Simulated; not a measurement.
# Simulated STM of honeycomb InAs on Ni(111), part 3 of 5

What would an STM show on honeycomb InAs on Ni(111) at several biases?

Plane-wave DFT, PBE-D3(BJ), built-in PAW (the session's first sound run).

So far, work function, upper face (eV): step 2 (relaxation) 3.70; step 3 (images and spectra) 3.69.

**4. Another functional: hamiltonian.xc = "r2scan"**

This step: plane-wave DFT, r2SCAN, built-in PAW; Tersoff-Hamann images, but for the change named below.

The geometry is kept and the functional is r2SCAN; other changes against the main runs: but for the change named below files, cutoff 420 → 500 and no dispersion term, which doesn't act on the electrons.

input.yaml

```yaml
crystal:
  lattice:
    - [4.36, 0.0, 0.0]
    - [-2.18, 3.7758707605, 0.0]
    - [0.0, 0.0, 26.0568188426]
  atoms:
    - { symbol: Ni, position: [0.0, 0.0, 0.3262101967], spin: 0.7 }
    - { symbol: Ni, position: [0.3333333333, 0.6666666667, 0.3262101967], spin: 0.7 }
    - { symbol: Ni, position: [0.6666666667, 0.3333333333, 0.3262101967], spin: 0.7 }
    - { symbol: Ni, position: [0.0, 0.33333333, 0.4042040976], spin: 0.7 }
    - { symbol: Ni, position: [0.33333333, 0.0, 0.4042040976], spin: 0.7 }
    - { symbol: Ni, position: [0.66666667, 0.66666667, 0.4042040976], spin: 0.7 }
    - { symbol: Ni, position: [0.0020696049, 0.6696618322, 0.4801541766], spin: 0.7 }
    - { symbol: Ni, position: [0.3303381678, 0.3324077727, 0.4801541766], spin: 0.7 }
    - { symbol: Ni, position: [0.6675922273, -0.0020696049, 0.4801541766], spin: 0.7 }
    - { symbol: Ni, position: [0.0, 0.0, 0.5578442294], spin: 0.7 }
    - { symbol: Ni, position: [0.3333333333, 0.6666666667, 0.5569834926], spin: 0.7 }
    - { symbol: Ni, position: [0.6666666667, 0.3333333333, 0.5546027816], spin: 0.7 }
    - { symbol: As, position: [0.6666666667, 0.3333333333, 0.6401575186] }
    - { symbol: In, position: [0.3333333333, 0.6666666667, 0.6685638661] }
magnetization:
  spin_polarized: true
kpoints:
  mp_grid: { grid: [18, 18, 1] }
hamiltonian:
  xc: r2scan
scf:
  occupations: { method: fermi_dirac, width: 0.05 }
  convergence: { dr2_threshold: 1.0e-09 }
  n_extra_bands: 28
efield:
  axis: 3
  dipole_correction: true
  ramp_position: 0.97
  ramp_width: 0.06
output:
  band_densities: [{ e_range: [-1.0, 0] }, { e_range: [0, 1.0] }]
  write_potential: true
  write_density: true
  volumetric_format: npy
```

Run with:

```bash
dft run input.yaml --threads 4 --pin off --max-ram 12288MiB --backend cpu --events-out ev --progress --plain --runs-dir out
```

Numbers of over 12 decimals in the logs are rounded to 6 here.

What it wrote:

```text
[...]
Crystal: 14 atoms, lattice volume = 428.968 Å³
Basis set: ecut = 500 eV, 10769 PW (Γ), exchange–correlation on 128×128×768 points (64 copies of the dense FFT grid, shifted against one another)
Bands: 150, of which v1, the nominal top of the filled ones, is band 122 counted from 1 (121 counted from 0)
Symmetry: 3 space group operations
k-points: 56 of 324 (time reversal used)
[...]
Starting moments: Σ|m| = 8.4 μB on 12 of 14 sites
[...]
SCF iter   1: F=—  HF=-80602.158700 eV  |F-HF|=—  |Δ(HF+E_count)|=         —  Δρ=2.15e-2 (↑2.15e-2 ↓2.11e-2)  dr2=3.99e1  dr2_τ=7.68e-2  dr2_m=1.11e0  M=9.155 μB ∫|m|=9.777 μB  β_m=1.00  ethr=3.10e-3  p=-0.000 e·Å  D=-2.00e-7 V/Å  ΔV_dip=0.00 eV  dr2_dipole=1.14e1  V_vac-E_F(+/−)=7.31/7.31 eV  ⟨swp⟩=9.0  Hψ=81335  notcnv=0  defer=1075
[...]
SCF iter  43: F=-80616.407542 eV  HF=-80616.407542 eV  |F-HF|=5.53e-10  |Δ(HF+E_count)|=  2.04e-10  Δρ=2.46e-7 (↑7.28e-8 ↓2.46e-7)  dr2=7.67e-10  dr2_τ=6.41e-13  dr2_m=5.00e-11  M=8.735 μB ∫|m|=10.933 μB  ethr=1.00e-12  p=0.091 e·Å  D=3.85e-2 V/Å  ΔV_dip=-1.00 eV  dr2_dipole=1.55e-11  V_vac-E_F(+/−)=3.75/4.75 eV  ⟨swp⟩=5.3  Hψ=44471  notcnv=0
SCF 1 converged in 43 iterations: F = -80616.407542 eV  dr2 = 7.67e-10
[...]
this state was not tested for a lower state beside it, because the mixer in use, unlike msr1, does not test its closes by its own steps (another_mixer; see scf.mixing.algorithm and scf.lower_state_search)
SCF converged after 43 iterations
an eigenvalue changed by more than its tolerance at an iteration that met the thresholds in force, so the SCF went on 2 times, its first undamped step at iteration 40: the last check found none over its tolerance
Magnetization: 8.7348 μB (126.3674 up, 117.6326 down)
Absolute magnetization: 10.9453 μB (∫|ρ↑−ρ↓|, with the PAW one-centre terms)
[...]
Per-site moments (μB) at R_I (Å): [(0.863050, 1.030615), (0.872856, 1.030615), (0.894252, 1.030615), (0.869212, 1.010139), (0.869212, 1.010139), (0.869212, 1.010139), (0.796686, 1.002604), (0.796686, 1.002604), (0.796686, 1.002604), (0.810160, 1.025914), (0.692600, 1.019866), (0.472946, 0.919580), (-0.00460317, 0.919580), (-0.018267, 1.082323)]
Free energy (F): -80616.407542 eV
[...]
Internal energy: -80616.294501 eV  (E = F + TS)
E sigma→0 (E₀):  -80616.351021 eV
Entropy (-TS):   -0.113041 eV (-8.074 meV/atom)
Fermi energy:    4.198896 eV
Dipole field:    D = 0.038522 V/Å  (p = 0.091322 e·Å, saw-weighted, corrected)
Work function:   Φ+ = 3.7506 eV   Φ− = 4.7544 eV
[...]
--- Band table (eV; the first three rows and the last of 112) ---
  k-point 0 ↑: bands = [... 118 lower, 3.0115, 3.0115, 3.0705, 3.1131, 3.1131, 3.3358, 3.3358, 3.4224, ... 24 higher]
  k-point 1 ↑: bands = [... 118 lower, 3.0157, 3.0342, 3.0650, 3.0927, 3.1144, 3.2047, 3.3108, 3.7302, ... 24 higher]
  k-point 2 ↑: bands = [... 118 lower, 3.0152, 3.0268, 3.0790, 3.0996, 3.1298, 3.2505, 3.2743, 4.0871, ... 24 higher]
  k-point 55 ↓: bands = [... 118 lower, 4.1555, 4.1573, 4.1891, 4.2470, 4.2552, 4.3434, 4.6166, 4.6174, ... 24 higher]
--- Band densities, each state counted as filled ---
  window                                       electrons  max residual (eV)  cut levels
  e_range: [-1, 0]                  3.555556 + 14.629630             3.2e-6           0
  e_range: [0, 1]                    2.228395 + 9.401235             4.9e-4           0
```

It took 20 min on 4 threads of Intel Xeon Platinum 8488C (Sapphire Rapids), shared host; peak memory 9.2 GiB.

Numbers from this step:

```yaml
energy_at_zero_smearing: -80616.3510 eV
total_moment: 8.735 μB
work_function_upper_face: 3.751 eV
work_function_lower_face: 4.754 eV
dipole_along_the_normal: 0.09132 e·Å
decay_constant_at_minus_1_v: 1.109 Å⁻¹
decay_constant_at_plus_1_v: 1.014 Å⁻¹
step_between_the_vacuum_levels: -1.004 eV
```

Tip height over the top atom over a1 and a2. Constant current at the density 3.007e-04 e/Å^3, sample bias -1 V.

Values in Å, 16 rows by 16 columns:
```
2.68 2.74 2.83 2.92 3.00 3.07 3.11 3.14 3.14 3.11 3.07 3.00 2.92 2.83 2.74 2.68
2.74 2.83 2.93 3.02 3.10 3.16 3.19 3.21 3.19 3.16 3.10 3.02 2.93 2.83 2.74 2.71
2.82 2.92 3.02 3.11 3.18 3.23 3.25 3.25 3.23 3.18 3.11 3.02 2.92 2.82 2.75 2.75
2.90 3.00 3.10 3.18 3.24 3.27 3.29 3.27 3.24 3.18 3.10 3.00 2.90 2.80 2.76 2.80
2.96 3.07 3.16 3.23 3.27 3.30 3.30 3.27 3.23 3.16 3.07 2.96 2.86 2.79 2.79 2.86
3.01 3.11 3.19 3.25 3.29 3.30 3.29 3.25 3.19 3.11 3.01 2.90 2.81 2.77 2.81 2.90
3.05 3.14 3.21 3.25 3.27 3.27 3.25 3.21 3.14 3.05 2.94 2.83 2.76 2.76 2.83 2.94
3.06 3.14 3.19 3.23 3.24 3.23 3.19 3.14 3.06 2.96 2.85 2.76 2.72 2.76 2.85 2.96
3.05 3.11 3.16 3.18 3.18 3.16 3.11 3.05 2.96 2.86 2.76 2.69 2.69 2.76 2.86 2.96
3.01 3.07 3.10 3.11 3.10 3.07 3.01 2.94 2.85 2.76 2.68 2.65 2.68 2.76 2.85 2.94
2.96 3.00 3.02 3.02 3.00 2.96 2.90 2.83 2.76 2.69 2.65 2.65 2.69 2.76 2.83 2.90
2.90 2.92 2.93 2.92 2.90 2.86 2.81 2.76 2.72 2.69 2.68 2.69 2.72 2.76 2.81 2.86
2.82 2.83 2.83 2.82 2.80 2.79 2.77 2.76 2.76 2.76 2.76 2.76 2.76 2.77 2.79 2.80
2.74 2.74 2.74 2.75 2.76 2.79 2.81 2.83 2.85 2.86 2.85 2.83 2.81 2.79 2.76 2.75
2.68 2.68 2.71 2.75 2.80 2.86 2.90 2.94 2.96 2.96 2.94 2.90 2.86 2.80 2.75 2.71
2.66 2.68 2.74 2.82 2.90 2.96 3.01 3.05 3.06 3.05 3.01 2.96 2.90 2.82 2.74 2.68
```
Columns: a1 from 0 to 0.938; rows upwards: a2 from 0 to 0.938.

Tip height over the top atom over a1 and a2. Constant current at the density 2.739e-04 e/Å^3, sample bias -1 V, tip polarisation 0.4 along the up spin.

Values in Å, 16 rows by 16 columns:
```
2.67 2.73 2.82 2.92 3.00 3.07 3.11 3.13 3.13 3.11 3.07 3.00 2.92 2.82 2.73 2.67
2.73 2.82 2.92 3.02 3.10 3.16 3.19 3.20 3.19 3.16 3.10 3.02 2.92 2.82 2.73 2.69
2.81 2.92 3.02 3.11 3.18 3.22 3.25 3.25 3.22 3.18 3.11 3.02 2.92 2.81 2.74 2.74
2.89 3.00 3.10 3.18 3.23 3.27 3.28 3.27 3.23 3.18 3.10 3.00 2.89 2.80 2.77 2.80
2.96 3.07 3.16 3.22 3.27 3.29 3.29 3.27 3.22 3.16 3.07 2.96 2.86 2.79 2.79 2.86
3.02 3.11 3.19 3.25 3.28 3.29 3.28 3.25 3.19 3.11 3.02 2.91 2.82 2.79 2.82 2.91
3.05 3.13 3.20 3.25 3.27 3.27 3.25 3.20 3.13 3.05 2.95 2.85 2.79 2.79 2.85 2.95
3.06 3.13 3.19 3.22 3.23 3.22 3.19 3.13 3.06 2.97 2.87 2.79 2.75 2.79 2.87 2.97
3.05 3.11 3.16 3.18 3.18 3.16 3.11 3.05 2.97 2.88 2.79 2.73 2.73 2.79 2.88 2.97
3.02 3.07 3.10 3.11 3.10 3.07 3.02 2.95 2.87 2.79 2.73 2.70 2.73 2.79 2.87 2.95
2.96 3.00 3.02 3.02 3.00 2.96 2.91 2.85 2.79 2.73 2.70 2.70 2.73 2.79 2.85 2.91
2.89 2.92 2.92 2.92 2.89 2.86 2.82 2.79 2.75 2.73 2.73 2.73 2.75 2.79 2.82 2.86
2.81 2.82 2.82 2.81 2.80 2.79 2.79 2.79 2.79 2.79 2.79 2.79 2.79 2.79 2.79 2.80
2.73 2.73 2.73 2.74 2.77 2.79 2.82 2.85 2.87 2.88 2.87 2.85 2.82 2.79 2.77 2.74
2.67 2.67 2.69 2.74 2.80 2.86 2.91 2.95 2.97 2.97 2.95 2.91 2.86 2.80 2.74 2.69
2.64 2.67 2.73 2.81 2.89 2.96 3.02 3.05 3.06 3.05 3.02 2.96 2.89 2.81 2.73 2.67
```
Columns: a1 from 0 to 0.938; rows upwards: a2 from 0 to 0.938.

Tip height over the top atom over a1 and a2. Constant current at the density 6.565e-04 e/Å^3, sample bias +1 V.

Values in Å, 16 rows by 16 columns:
```
2.63 2.70 2.80 2.91 3.00 3.08 3.13 3.15 3.15 3.13 3.08 3.00 2.91 2.80 2.70 2.63
2.70 2.80 2.92 3.03 3.11 3.18 3.21 3.23 3.21 3.18 3.11 3.03 2.92 2.80 2.70 2.66
2.79 2.91 3.03 3.13 3.20 3.25 3.27 3.27 3.25 3.20 3.13 3.03 2.91 2.79 2.71 2.71
2.88 3.00 3.11 3.20 3.26 3.30 3.31 3.30 3.26 3.20 3.11 3.00 2.88 2.77 2.73 2.77
2.96 3.08 3.18 3.25 3.30 3.32 3.32 3.30 3.25 3.18 3.08 2.96 2.84 2.75 2.75 2.84
3.02 3.13 3.21 3.27 3.31 3.32 3.31 3.27 3.21 3.13 3.02 2.89 2.78 2.73 2.78 2.89
3.05 3.15 3.23 3.27 3.30 3.30 3.27 3.23 3.15 3.05 2.93 2.81 2.73 2.73 2.81 2.93
3.06 3.15 3.21 3.25 3.26 3.25 3.21 3.15 3.06 2.95 2.83 2.72 2.67 2.72 2.83 2.95
3.05 3.13 3.18 3.20 3.20 3.18 3.13 3.05 2.95 2.84 2.72 2.64 2.64 2.72 2.84 2.95
3.02 3.08 3.11 3.13 3.11 3.08 3.02 2.93 2.83 2.72 2.63 2.59 2.63 2.72 2.83 2.93
2.96 3.00 3.03 3.03 3.00 2.96 2.89 2.81 2.72 2.64 2.59 2.59 2.64 2.72 2.81 2.89
2.88 2.91 2.92 2.91 2.88 2.84 2.78 2.73 2.67 2.64 2.63 2.64 2.67 2.73 2.78 2.84
2.79 2.80 2.80 2.79 2.77 2.75 2.73 2.73 2.72 2.72 2.72 2.72 2.73 2.73 2.75 2.77
2.70 2.70 2.70 2.71 2.73 2.75 2.78 2.81 2.83 2.84 2.83 2.81 2.78 2.75 2.73 2.71
2.63 2.63 2.66 2.71 2.77 2.84 2.89 2.93 2.95 2.95 2.93 2.89 2.84 2.77 2.71 2.66
2.60 2.63 2.70 2.79 2.88 2.96 3.02 3.05 3.06 3.05 3.02 2.96 2.88 2.79 2.70 2.63
```
Columns: a1 from 0 to 0.938; rows upwards: a2 from 0 to 0.938.

Tip height over the top atom over a1 and a2. Constant current at the density 6.567e-04 e/Å^3, sample bias +1 V, tip polarisation 0.4 along the up spin.

Ten even steps from '_' (2.57 Å) to '@' (3.33 Å):
```
__..--==++**########**++==--..__
..--==**##%%%%%%%%%%##**==--....
::==**##%%@@@@@@@@%%##**==::....
==++##%%@@@@@@@@@@%%##++==::::::
++**%%@@@@@@@@@@@@%%**++--::::--
++##%%@@@@@@@@@@%%##++==::::::==
**##%%@@@@@@@@%%##**==--....--==
**##%%@@@@@@%%##**++--......--++
**##%%%%%%%%##**++--..____..--++
++**######**++==--..______..--==
++++****++++==--..________..--==
==========--::....______....::--
::----::::::::............::::::
........::::::----------::::::..
____....::--====++++====--::....
____..::==++++******++++==::..__
```
Columns: a1 from 0 to 0.938; rows upwards: a2 from 0 to 0.938.

Site moment by atom:

| atom | site moment (μB) |
| --- | --- |
| Ni1 | 0.863 |
| Ni2 | 0.873 |
| Ni3 | 0.894 |
| Ni4 | 0.869 |
| Ni5 | 0.869 |
| Ni6 | 0.869 |
| Ni7 | 0.797 |
| Ni8 | 0.797 |
| Ni9 | 0.797 |
| Ni10 | 0.810 |
| Ni11 | 0.693 |
| Ni12 | 0.473 |
| As13 | -0.005 |
| In14 | -0.018 |

The work function comes to 3.75 eV, +0.06 eV from the first level.

(Part 3 of 5 ends here.)

[Logs are printed without paths, hosts, clocks, repeated set-up lines and the standing remarks that a program may print on its own settings, such as how far it seeks lower states.]

[Hosts, paths, dates, database ids (printed as entryN), source tags and the programs' standing remarks are cut or masked in the printed files.]
